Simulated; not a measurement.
# Dielectric response of CeO2 (110) films

How well do thin fluorite CeO2 (110) films screen a perpendicular field?

Calculated with an electronic-structure code; plane-wave DFT, PBEsol, built-in PAW.

## Step 1: The starting structure

The cell holds 12 atoms: 4 Ce and 8 O. Its edges and angles: a = 3.825 Å, b = 5.410 Å, c = 23.738 Å, α = 90.0°, β = 90.0°, γ = 90.0°. It derives from CeO2 (fluorite CeO2). Vacuum lies along c.

As a file:

```cif
data_structure
_symmetry_space_group_name_H-M 'P 1'
_symmetry_Int_Tables_number 1
_cell_length_a 3.8254
_cell_length_b 5.4100
_cell_length_c 23.7382
_cell_angle_alpha 90.000
_cell_angle_beta 90.000
_cell_angle_gamma 90.000
_cell_volume 491.28
loop_
_atom_site_label
_atom_site_type_symbol
_atom_site_fract_x
_atom_site_fract_y
_atom_site_fract_z
_atom_site_occupancy
Ce1 Ce 0.50000 0.50000 0.37914 1
O2 O 0.00000 0.75000 0.37914 1
O3 O 0.00000 0.25000 0.37914 1
Ce4 Ce 0.00000 0.00000 0.45971 1
O5 O 0.50000 0.25000 0.45971 1
O6 O 0.50000 0.75000 0.45971 1
Ce7 Ce 0.50000 0.50000 0.54029 1
O8 O 0.00000 0.75000 0.54029 1
O9 O 0.00000 0.25000 0.54029 1
Ce10 Ce 0.00000 0.00000 0.62086 1
O11 O 0.50000 0.25000 0.62086 1
O12 O 0.50000 0.75000 0.62086 1
```

## Step 2: Relaxation, 12 atoms, units 4

The structure is relaxed first, because levels and dipoles at a surface follow the positions of the outer atoms.

Input file input.yaml:

```yaml
crystal:
  lattice:
    - [3.82544769, 0.0, 0.0]
    - [0.0, 5.41, 0.0]
    - [0.0, 0.0, 23.7381715293]
  atoms:
    - { symbol: Ce, position: [0.5, 0.5, 0.3791361937] }
    - { symbol: O, position: [0.0, 0.75, 0.3791361937] }
    - { symbol: O, position: [0.0, 0.25, 0.3791361937] }
    - { symbol: Ce, position: [0.0, 0.0, 0.4597120646] }
    - { symbol: O, position: [0.5, 0.25, 0.4597120646] }
    - { symbol: O, position: [0.5, 0.75, 0.4597120646] }
    - { symbol: Ce, position: [0.5, 0.5, 0.5402879354] }
    - { symbol: O, position: [0.0, 0.75, 0.5402879354] }
    - { symbol: O, position: [0.0, 0.25, 0.5402879354] }
    - { symbol: Ce, position: [0.0, 0.0, 0.6208638063] }
    - { symbol: O, position: [0.5, 0.25, 0.6208638063] }
    - { symbol: O, position: [0.5, 0.75, 0.6208638063] }
kpoints:
  mp_grid: { grid: [8, 6, 1] }
hamiltonian:
  xc: pbesol
scf:
  occupations: { method: fixed }
  convergence: { dr2_threshold: 1.0e-09 }
efield:
  axis: 3
  dipole_correction: true
  ramp_position: 0.97
  ramp_width: 0.06
relax:
  f_tol: 0.003
  max_steps: 100
output:
  write_potential: true
  write_density: true
  volumetric_format: npy
```

Started as:

```sh
> dft run input.yaml --threads 16 --pin off --max-ram 32768MiB --backend cpu --events-out ev --progress --plain --runs-dir out
```

Numbers of over 12 decimals in the logs are rounded to 6 here.

Log:

```text
Engine: dft, aarch64-unknown-linux-gnu
Pseudopotentials: kind: paw
Pseudopotential: Ce, paw, valence charge 12, recommended cutoff 420 eV (normal), Ce.paw
Pseudopotential: O, paw, valence charge 6, recommended cutoff 420 eV (normal), O.paw
Functional definition: PBEsol
  exchange = pbesol_x
  correlation = pbesol_c
Crystal: 12 atoms, lattice volume = 491.277 Å³
Basis set: ecut = 420 eV, 9577 PW (Γ), exchange–correlation on 54×80×320 points (8 copies of the dense FFT grid, shifted against one another)
Bands: 60, of which v1, the nominal top of the filled ones, is band 48 counted from 1 (47 counted from 0)
Symmetry: 4 space group operations
k-points: 20 of 48
Non-local potential: Ce, projectors of the file, l = 0: 3, l = 1: 2, l = 2: 2, l = 3: 3
Non-local potential: O, projectors of the file, l = 0: 2, l = 1: 2, l = 2: 1
PAW form: soft (Blöchl's): semilocal exchange-correlation on the pseudo side does not see the compensation charge
PAW frozen core: Ce, regenerated for the run's functional, and the local potential with it (the file was generated under x = pbe(κ = 0.804, μ = 0.219515), c = pbe(β = 0.066725))
PAW frozen core: O, regenerated for the run's functional, and the local potential with it (the file was generated under x = pbe(κ = 0.804, μ = 0.219515), c = pbe(β = 0.066725))
PAW one-centre angular grid: Ce, 590 points (default); XC on 64 Gauss nodes
PAW one-centre angular grid: O, 110 points (default); XC on 64 Gauss nodes
Initial density: superposition of atomic densities (neutral atoms: chi_scale 0, normalization atom), corrected by the library's trained network
Initial wavefunctions: pseudopotential atomic-orbital guess
Functional: x = pbesol(κ = 0.804, μ = 0.123457), c = pbesol(β = 0.046)
SCF iter   1: F=—  HF=-30444.100140 eV  |F-HF|=—  |Δ(HF+E_count)|=         —  Δρ=1.30e-2  dr2=8.43e-1  ethr=1.77e-3  p=0.000 e·Å  D=2.53e-14 V/Å  ΔV_dip=-0.00 eV  dr2_dipole=2.10e-9  V_vac-E_F(+/−)=4.02/4.02 eV  ⟨swp⟩=3.4  Hψ=4472  notcnv=0  defer=73
efield: sawtooth ramp at fractional position 0.9700 (set: `efield.ramp_position`, or a place that a band, a saddle search or an elastic batch's reference lends), width 0.0600; the density the first Hamiltonian is built on has a dipole p = 0.000 e·Å; the dipole correction subtracts the counter field D = 2.53e-14 V/Å, which shifts the + side's vacuum level by -0.00 eV against the − side's; the planar-averaged density in the ramp window peaks in size at 1.1e-5 e/Å³
preconditioner: auto → Resta (q_TF=auto, 2.078 Å⁻¹)  ε∞=3.7  [insulator: Δε(μ)=1.170 eV  Ē_g=9.573 eV  n_scr=70 (ndim 8)  ℏωp=15.7 eV  f_vac=0.627  ε∞_Penn≈3.7  vacuum switching on, ρ_ref=6.6e-3 e/Å³]
SCF iter   2: F=—  HF=-30444.365646 eV  |F-HF|=—  |Δ(HF+E_count)|=   2.66e-1  Δρ=2.21e-2  dr2=2.77e0  ethr=8.78e-4  p=-0.000 e·Å  D=-8.97e-7 V/Å  ΔV_dip=0.00 eV  dr2_dipole=3.34e-8  V_vac-E_F(+/−)=4.37/4.37 eV  ⟨swp⟩=4.3  Hψ=2956  notcnv=0  defer=113  κ⁻¹=1.0e0(r=1)
density mixer auto → broyden: gapped, with many states about μ (density of states about μ 0.35 of a free-electron gas's, 70 screened modes)
SCF iter   3: F=—  HF=-30444.018645 eV  |F-HF|=—  |Δ(HF+E_count)|=   3.47e-1  Δρ=3.56e-3  dr2=8.00e-2  ethr=8.78e-4  p=0.000 e·Å  D=1.20e-5 V/Å  ΔV_dip=-0.00 eV  dr2_dipole=5.59e-8  V_vac-E_F(+/−)=4.20/4.20 eV  ⟨swp⟩=3.6  Hψ=2510  notcnv=0  defer=117  κ⁻¹=1.2e-2(r=2)
SCF iter   4: F=—  HF=-30444.012293 eV  |F-HF|=—  |Δ(HF+E_count)|=   6.35e-3  Δρ=1.47e-3  dr2=1.07e-2  ethr=8.34e-5  p=0.000 e·Å  D=1.16e-6 V/Å  ΔV_dip=-0.00 eV  dr2_dipole=1.73e-9  V_vac-E_F(+/−)=4.24/4.24 eV  ⟨swp⟩=3.6  Hψ=2208  notcnv=0  defer=174  κ⁻¹=8.8e-4(r=3)
SCF iter   5: F=—  HF=-30444.012507 eV  |F-HF|=—  |Δ(HF+E_count)|=   2.14e-4  Δρ=7.47e-4  dr2=2.41e-3  ethr=1.11e-5  p=0.000 e·Å  D=6.22e-7 V/Å  ΔV_dip=-0.00 eV  dr2_dipole=6.83e-9  V_vac-E_F(+/−)=4.26/4.26 eV  ⟨swp⟩=4.0  Hψ=2061  notcnv=0  defer=200  κ⁻¹=3.8e-5(r=4)
SCF iter   6: F=—  HF=-30444.012602 eV  |F-HF|=—  |Δ(HF+E_count)|=   9.59e-5  Δρ=2.88e-4  dr2=4.05e-4  ethr=2.51e-6  p=-0.000 e·Å  D=-1.27e-5 V/Å  ΔV_dip=0.00 eV  dr2_dipole=2.05e-7  V_vac-E_F(+/−)=4.27/4.27 eV  ⟨swp⟩=2.6  Hψ=1641  notcnv=0  defer=197  κ⁻¹=3.4e-5(r=5)
SCF iter   7: F=—  HF=-30444.012662 eV  |F-HF|=—  |Δ(HF+E_count)|=   5.94e-5  Δρ=2.57e-4  dr2=3.83e-4  ethr=4.21e-7  p=0.000 e·Å  D=3.02e-5 V/Å  ΔV_dip=-0.00 eV  dr2_dipole=8.06e-7  V_vac-E_F(+/−)=4.27/4.27 eV  ⟨swp⟩=2.6  Hψ=1937  notcnv=0  defer=199  κ⁻¹=1.4e-5(r=6)
SCF iter   8: F=—  HF=-30444.012635 eV  |F-HF|=—  |Δ(HF+E_count)|=   2.69e-5  Δρ=1.43e-4  dr2=1.13e-4  ethr=3.99e-7  p=-0.000 e·Å  D=-3.64e-6 V/Å  ΔV_dip=0.00 eV  dr2_dipole=4.14e-9  V_vac-E_F(+/−)=4.27/4.27 eV  ⟨swp⟩=2.0  Hψ=1334  notcnv=0  defer=156  κ⁻¹=2.2e-7(r=7)
SCF iter   9: F=—  HF=-30444.012629 eV  |F-HF|=—  |Δ(HF+E_count)|=   5.52e-6  Δρ=9.17e-5  dr2=4.94e-5  ethr=1.17e-7  p=-0.000 e·Å  D=-1.47e-6 V/Å  ΔV_dip=0.00 eV  dr2_dipole=5.65e-9  V_vac-E_F(+/−)=4.27/4.27 eV  ⟨swp⟩=2.7  Hψ=2296  notcnv=0  defer=200  κ⁻¹=2.2e-7(r=8)
SCF iter  10: F=—  HF=-30444.012628 eV  |F-HF|=—  |Δ(HF+E_count)|=   1.75e-6  Δρ=4.90e-5  dr2=1.40e-5  ethr=5.14e-8  p=-0.000 e·Å  D=-7.91e-6 V/Å  ΔV_dip=0.00 eV  dr2_dipole=5.57e-9  V_vac-E_F(+/−)=4.27/4.27 eV  ⟨swp⟩=2.0  Hψ=1351  notcnv=0  defer=53  κ⁻¹=6.8e-7(r=8)
SCF iter  11: F=—  HF=-30444.012629 eV  |F-HF|=—  |Δ(HF+E_count)|=   1.75e-6  Δρ=1.07e-5  dr2=6.30e-7  ethr=1.46e-8  p=-0.000 e·Å  D=-3.12e-6 V/Å  ΔV_dip=0.00 eV  dr2_dipole=3.28e-10  V_vac-E_F(+/−)=4.27/4.27 eV  ⟨swp⟩=2.0  Hψ=1483  notcnv=0  defer=53  κ⁻¹=1.5e-6(r=8)
SCF iter  12: F=—  HF=-30444.012224 eV  |F-HF|=—  |Δ(HF+E_count)|=   4.05e-4  Δρ=2.07e-6  dr2=1.74e-8  ethr=6.56e-10  p=-0.000 e·Å  D=-3.89e-7 V/Å  ΔV_dip=0.00 eV  dr2_dipole=2.03e-13  V_vac-E_F(+/−)=4.27/4.27 eV  ⟨swp⟩=2.0  Hψ=2024  notcnv=0  defer=52  κ⁻¹=1.9e-6(r=8)
SCF iter  13: F=—  HF=-30444.012224 eV  |F-HF|=—  |Δ(HF+E_count)|=   3.44e-8  Δρ=8.99e-7  dr2=3.58e-9  ethr=1.81e-11  p=-0.000 e·Å  D=-1.33e-7 V/Å  ΔV_dip=0.00 eV  dr2_dipole=3.05e-13  V_vac-E_F(+/−)=4.27/4.27 eV  ⟨swp⟩=2.0  Hψ=2050  notcnv=0  defer=52  κ⁻¹=9.1e-7(r=8)
SCF iter  14: F=—  HF=-30444.012224 eV  |F-HF|=—  |Δ(HF+E_count)|=   7.08e-9  Δρ=4.64e-7  dr2=1.06e-9  ethr=1.04e-12  p=-0.000 e·Å  D=-7.55e-8 V/Å  ΔV_dip=0.00 eV  dr2_dipole=2.15e-13  V_vac-E_F(+/−)=4.27/4.27 eV  ⟨swp⟩=8.9  Hψ=7811  notcnv=0  κ⁻¹=1.0e-6(r=8)
[...]
preconditioner: auto → Resta (q_TF=auto, 2.078 Å⁻¹)  ε∞=3.5  [insulator: Δε(μ)=1.726 eV  Ē_g=9.969 eV  n_scr=70 (ndim 8)  ℏωp=15.7 eV  f_vac=0.639  ε∞_Penn≈3.5  vacuum switching on, ρ_ref=7.2e-3 e/Å³]
SCF iter   2: F=—  HF=-30444.795237 eV  |F-HF|=—  |Δ(HF+E_count)|=   6.12e-6  Δρ=1.04e-4  dr2=7.23e-5  ethr=7.11e-8  p=0.000 e·Å  D=1.32e-7 V/Å  ΔV_dip=-0.00 eV  dr2_dipole=8.24e-12  V_vac-E_F(+/−)=5.05/5.05 eV  ⟨swp⟩=2.8  Hψ=2049  notcnv=0  defer=175  κ⁻¹=1.0e0(r=1)
density mixer auto → broyden: gapped, with many states about μ (density of states about μ 0.47 of a free-electron gas's, 70 screened modes)
SCF iter   3: F=—  HF=-30444.795230 eV  |F-HF|=—  |Δ(HF+E_count)|=   6.41e-6  Δρ=4.24e-5  dr2=1.33e-5  ethr=7.11e-8  p=-0.000 e·Å  D=-1.98e-7 V/Å  ΔV_dip=0.00 eV  dr2_dipole=1.22e-11  V_vac-E_F(+/−)=5.05/5.05 eV  ⟨swp⟩=2.1  Hψ=1657  notcnv=0  defer=194  κ⁻¹=2.9e-2(r=2)
SCF iter   4: F=—  HF=-30444.795221 eV  |F-HF|=—  |Δ(HF+E_count)|=   9.45e-6  Δρ=2.05e-5  dr2=2.15e-6  ethr=1.38e-8  p=0.000 e·Å  D=1.14e-7 V/Å  ΔV_dip=-0.00 eV  dr2_dipole=4.46e-12  V_vac-E_F(+/−)=5.05/5.05 eV  ⟨swp⟩=2.0  Hψ=1955  notcnv=0  defer=27  κ⁻¹=1.4e-2(r=3)
SCF iter   5: F=—  HF=-30444.794818 eV  |F-HF|=—  |Δ(HF+E_count)|=   4.03e-4  Δρ=4.88e-6  dr2=8.85e-8  ethr=2.24e-9  p=-0.000 e·Å  D=-2.93e-8 V/Å  ΔV_dip=0.00 eV  dr2_dipole=4.59e-12  V_vac-E_F(+/−)=5.05/5.05 eV  ⟨swp⟩=2.0  Hψ=1850  notcnv=0  defer=12  κ⁻¹=2.1e-4(r=4)
SCF iter   6: F=—  HF=-30444.794818 eV  |F-HF|=—  |Δ(HF+E_count)|=   1.14e-7  Δρ=4.80e-6  dr2=1.39e-7  ethr=9.22e-11  p=0.000 e·Å  D=4.21e-7 V/Å  ΔV_dip=-0.00 eV  dr2_dipole=4.46e-11  V_vac-E_F(+/−)=5.05/5.05 eV  ⟨swp⟩=2.5  Hψ=2291  notcnv=0  defer=10  κ⁻¹=2.1e-4(r=5)
SCF iter   7: F=—  HF=-30444.794818 eV  |F-HF|=—  |Δ(HF+E_count)|=   1.16e-8  Δρ=9.29e-7  dr2=4.89e-9  ethr=9.22e-11  p=0.000 e·Å  D=1.32e-7 V/Å  ΔV_dip=-0.00 eV  dr2_dipole=9.46e-13  V_vac-E_F(+/−)=5.05/5.05 eV  ⟨swp⟩=2.0  Hψ=1576  notcnv=0  defer=12  κ⁻¹=1.1e-5(r=6)
SCF iter   8: F=—  HF=-30444.794818 eV  |F-HF|=—  |Δ(HF+E_count)|=   1.96e-9  Δρ=5.23e-7  dr2=1.53e-9  ethr=1.04e-12  p=-0.000 e·Å  D=-9.61e-8 V/Å  ΔV_dip=0.00 eV  dr2_dipole=1.57e-11  V_vac-E_F(+/−)=5.05/5.05 eV  ⟨swp⟩=9.2  Hψ=8095  notcnv=0  κ⁻¹=5.7e-6(r=7)
SCF iter   9: F=—  HF=-30444.794818 eV  |F-HF|=—  |Δ(HF+E_count)|=  5.75e-10  Δρ=4.61e-7  dr2=1.48e-9  ethr=1.04e-12  p=0.000 e·Å  D=3.38e-7 V/Å  ΔV_dip=-0.00 eV  dr2_dipole=1.89e-11  V_vac-E_F(+/−)=5.05/5.05 eV  ⟨swp⟩=9.1  Hψ=7558  notcnv=0  κ⁻¹=2.4e-6(r=8)
SCF iter  10: F=-30444.794818 eV  HF=-30444.794818 eV  |F-HF|=2.15e-10  |Δ(HF+E_count)|=  3.60e-10  Δρ=1.10e-7  dr2=6.17e-11  ethr=1.04e-12  p=0.000 e·Å  D=1.57e-7 V/Å  ΔV_dip=-0.00 eV  dr2_dipole=4.77e-14  V_vac-E_F(+/−)=5.05/5.05 eV  ⟨swp⟩=6.5  Hψ=7385  notcnv=0
SCF 7 converged in 10 iterations: F = -30444.794818 eV  dr2 = 6.17e-11
relax step   7: F+E_penalty+E_count = -30444.79481802 eV  Δ(F+E_penalty+E_count) = -3.088e-5 eV  max|allowed force component| = 1.308e-3 eV/Å  Δτ_max = 0.0010 Å  (10 SCF iters, accepted)
NSCF: frozen V_eff on 20 k-points
the band table was solved once a step of the walk had ended and its energy, with any forces and stress, was formed, with the checks that follow a solve (6355 applications of the Hamiltonian). They found nothing against the state; the energy, forces and stress were not computed again (output.eigenvalues in the input reference)
WARN: The output density's exchange-correlation potential varies sharply where the density is thin. Do not read a vacuum level from v_tot or v_xc, or from such a field of the output density. On a cell that repeats whose density bears no net charge and no dipole along the vacuum's axis use v_es (v_loc + v_h of the components); under efield.dipole_correction with no amplitude use v_es + v_field, which holds any externa [...]
SCF converged after 10 iterations
Stability not checked: this state was not tested for a lower state beside it, because the mixer in use, unlike msr1, does not test its closes by its own steps (another_mixer; see scf.mixing.algorithm and scf.lower_state_search)
Free energy (F): -30444.794818 eV
Harris-Foulkes:  -30444.794818 eV  (|F-HF|=2.15e-10)
Internal energy: -30444.794818 eV  (E = F + TS)
E sigma→0 (E₀):  -30444.794818 eV
Fermi energy:    0.208830 eV
Dipole field:    D = -0.000000 V/Å  (p = -0.000000 e·Å, saw-weighted, corrected)
Work function:   Φ+ = 5.0532 eV   Φ− = 5.0532 eV
Levels:          The Fermi level and band energies are counted from a zero that moves with the ramp; work functions are not
--- Per-component energies (eV) ---
  E_band       = -952.276726
  E_kinetic    = 2943.300726
  E_local      = -80251.532897  (includes V_loc(G=0)·N_el)
  E_nonlocal   = 145.617782
  E_hartree    = 39053.888127
  E_xc         = -1499.330397
  E_vxc        = -1773.841834  (∫ρ·V_xc dr)
  E_paw        = -22744.103844  (= ΣΔE_a)
  E_vpaw       = -123.617323  (= ΣTr[D̂ρ^β])
  E_aug_tail   = 0.019358  (compensation charges beyond the density's cutoff)
  E_efield     = 0.000000  (sawtooth field / dipole correction)
  E_vefield    = 0.000000  (∫n·V_field dr)
  E_ewald      = 31906.158841
  E_core_change = 1.187485  (= ΣΔE_core)
  E_smearing   = -0.000000  (= −TS)
  E_closure    = -0.000000  (closes the sum)
  Σ components = -30444.794818   (vs F -30444.794818, Δ=0.00e0)
--- Forces (eV/Å), atoms counted from 1 ---
  atom   1  Ce    -0.00000000     0.00000000    -0.00130828
  atom   2  O     -0.00000000     0.00124319     0.00048447
  atom   3  O      0.00000000    -0.00124319     0.00048447
  atom   4  Ce     0.00000000     0.00000000     0.00041838
  atom   5  O     -0.00000000    -0.00096325     0.00020515
  atom   6  O      0.00000000     0.00096325     0.00020515
  atom   7  Ce    -0.00000000     0.00000000    -0.00043013
  atom   8  O     -0.00000000    -0.00096184    -0.00019759
  atom   9  O      0.00000000     0.00096184    -0.00019759
  atom  10  Ce     0.00000000     0.00000000     0.00130377
  atom  11  O     -0.00000000     0.00123927    -0.00048355
  atom  12  O      0.00000000    -0.00123927    -0.00048355
  max |Σ_I F_I| component: 6.91e-7 eV/Å
--- Band table (eV; the first three rows and the last of 20) ---
  k-point 0: bands = [... 44 lower, -0.5254, -0.1895, -0.1276, -0.0724, 1.9425, 1.9812, 1.9954, 2.0431, ... 8 higher]
  k-point 1: bands = [... 44 lower, -0.4710, -0.3319, -0.2003, -0.1731, 1.9444, 1.9929, 2.0012, 2.0451, ... 8 higher]
  k-point 2: bands = [... 44 lower, -0.4468, -0.3828, -0.2739, -0.2047, 1.9440, 1.9738, 2.0248, 2.0770, ... 8 higher]
  k-point 19: bands = [... 44 lower, -0.5009, -0.5009, -0.4081, -0.4081, 1.9391, 1.9391, 1.9924, 1.9925, ... 8 higher]
--- Relaxed structure (7 steps of the walk, 7 accepted, 0 SCFs on fresh bases) ---
  F+E_penalty+E_count = -30444.79481802 eV   max|allowed force component| = 1.308e-3 eV/Å
  atoms:
    - { symbol: Ce, position: [0.500000, 0.500000, 0.387730] }
    - { symbol: O, position: [2.073378663190778e-18, 0.736679, 0.381143] }
    - { symbol: O, position: [2.0733786631897563e-18, 0.263321, 0.381143] }
    - { symbol: Ce, position: [-5.52583307079447e-18, 1.0688376315322285e-19, 0.454365] }
    - { symbol: O, position: [0.500000, 0.250382, 0.460140] }
    - { symbol: O, position: [0.500000, 0.749618, 0.460140] }
    - { symbol: Ce, position: [0.500000, 0.500000, 0.545635] }
    - { symbol: O, position: [-4.42542961653382e-19, 0.750382, 0.539860] }
    - { symbol: O, position: [-4.425429616526054e-19, 0.249618, 0.539860] }
    - { symbol: Ce, position: [-8.881185130439155e-18, 1.0688376315322285e-19, 0.612270] }
    - { symbol: O, position: [0.500000, 0.236679, 0.618857] }
    - { symbol: O, position: [0.500000, 0.763321, 0.618857] }
```

Run time: 52 s. Hardware: 16 threads of Arm Neoverse V1, shared host; peak memory 2.5 GiB.

Step by step:

```csv
step,energy less that of the first step (eV),largest force component (eV/Å)
1,0.0000,2.4395
2,-0.5800,0.8568
3,-0.7451,0.4478
4,-0.7593,0.2475
5,-0.7812,0.0969
6,-0.7826,0.0100
7,-0.7826,0.0013
```

The run keeps the 4 symmetry operations that it works with, so distortions that break them were not tested.

The atoms that moved most (Å):

```csv
atom,dx,dy,dz,length
Ce1,0.000,0.000,0.204,0.204
Ce10,0.000,0.000,-0.204,0.204
Ce7,0.000,0.000,0.127,0.127
Ce4,0.000,0.000,-0.127,0.127
O3,0.000,0.072,0.048,0.086
O2,0.000,-0.072,0.048,0.086
O11,0.000,-0.072,-0.048,0.086
O12,0.000,0.072,-0.048,0.086
```

This step gave:

* gap on the k-mesh: 1.725 eV
* dipole along the normal: -8.37e-8 e·Å
* ionisation energy, upper face: 5.053 eV
* electron affinity, upper face: 3.328 eV

Running mean over 1.913 Å of the planar mean; the ramp of the sawtooth is left out. The electron's electrostatic potential energy less the highest filled level by z:

```csv
z (Å),electron's electrostatic potential energy less the highest filled level (eV)
3.0,5.05
3.5,5.05
4.0,5.05
4.5,5.05
5.0,5.05
5.5,5.05
6.0,5.05
6.5,5.02
7.0,4.89
7.5,4.18
8.0,1.45
8.5,-2.36
9.0,-4.84
9.5,-6.42
10.0,-7.14
10.5,-6.61
11.0,-5.46
11.5,-4.56
12.0,-4.36
12.5,-4.95
13.0,-6.08
13.5,-7.04
14.0,-6.91
14.5,-5.67
15.0,-3.73
15.5,-0.422
16.0,3.19
16.5,4.70
17.0,4.98
17.5,5.04
18.0,5.05
18.5,5.05
19.0,5.05
19.5,5.05
20.0,5.05
20.5,5.05
```

The relaxation took 7 steps and lowered the energy by 0.78 eV; the largest force on the free atoms ends at 0.0013 eV/Å.

The gap is 1.73 eV, with the valence edge 5.05 eV and the conduction edge 3.33 eV under the upper vacuum level.

(Continued in part 2 of 6.)

[Logs are printed without paths, hosts, clocks, repeated set-up lines and the standing remarks that a program may print on its own settings, such as how far it seeks lower states.]

[Hosts, paths, dates, database ids (printed as entryN), source tags and the programs' standing remarks are cut or masked in the printed files.]

[Maps of the electrostatic potential energy from the program leave out the sawtooth potential of an applied field or a dipole correction, so their vacuum need not be flat; planar profiles and work functions include it.]
